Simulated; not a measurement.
The crystal is MoSSe/MoSSe (multilayer of trigonal-prismatic sheets).

The cell holds 6 atoms: 2 Mo, 2 S and 2 Se. Cell: a = 3.214 Å, b = 3.214 Å, c = 42.100 Å, α = 90.0°, β = 90.0°, γ = 120.0°. Regions: layer 1 (MoSSe), 3 atoms (1 Mo, 1 S and 1 Se); layer 2 (MoSSe), 3 atoms (1 Mo, 1 S and 1 Se). Vacuum lies along c.

```xyz
6
Lattice="3.2142 0.0000 0.0000 -1.6071 2.7836 0.0000 0.0000 0.0000 42.1000" Properties=species:S:1:pos:R:3
Mo    0.0000    1.8557   18.0318
S     1.6071    0.9279   19.5650
Se    1.6071    0.9279   16.3226
Mo    1.6071    0.9279   24.2432
S     0.0000    1.8557   25.7774
Se    0.0000    1.8557   22.5346
```

The structure was relaxed with PBE-D3(BJ). The runs that relaxed it are not among those shown.

Gaps computed with an electronic-structure code without a self-energy: PBE 0.87 eV, PBE+SOC 0.85 eV and HSE06 1.31 eV.

Estimate the G0W0@PBE gap with 9×9×1 mesh, 500 empty bands, screening to 70 eV, PAW set soft_1 files.

About 1.44 eV: on its mesh the run moves the gap from 0.88 eV by +0.56 eV. A band edge moves to another state on the way. Among the scalar-relativistic levels given, HSE06 is nearest (−0.13 eV). Bands and cutoff are finite, so the gap is not at the basis limit. The miss can reach some tenths of an eV and take either sign; the mesh is an error of its own. The mesh in the plane is coarse for a sheet; gap and any exciton binding can still move on denser ones. The many-body steps are scalar-relativistic: spin-orbit coupling is not in them.

Wall times in the study that this comes from, which may hold more runs than are used here (MoSeS, 6 atoms, k-mesh 9×9×1, cutoff 420 eV), all on 1 × NVIDIA H100 80GB HBM3 (shared by up to 6 runs) with 2 threads of AMD EPYC 7R13 (Zen 3), shared host:

| run | level | empty bands | screening cutoff | frequencies | wall time |
| --- | --- | --- | --- | --- | --- |
| SCF and bands | PBE | – | – | – | 11 s |
| G0W0 | PBE | 500 | 70 eV | contour deformation | 2.5 min |
| SCF and bands | HSE06 | – | – | – | 61 s |
| SCF and bands | PBE, spin-orbit | – | – | – | 11 s |

[Paths, hosts, dates, memory and timing lines, banners, echoed tables and standing remarks are left out of the program output.]

[Logs are printed without paths, hosts, clocks, repeated set-up lines and the standing remarks that a program may print on its own settings, such as how far it seeks lower states.]

[Runs of the session that timed out or met a known fault of the program may be left out.]

[Cells called generated may have been cut or substituted from an entry of the Crystallography Open Database or the Materials Project.]

[Hosts, paths, dates, database ids (printed as entryN), source tags and the programs' standing remarks are cut or masked in the printed files.]
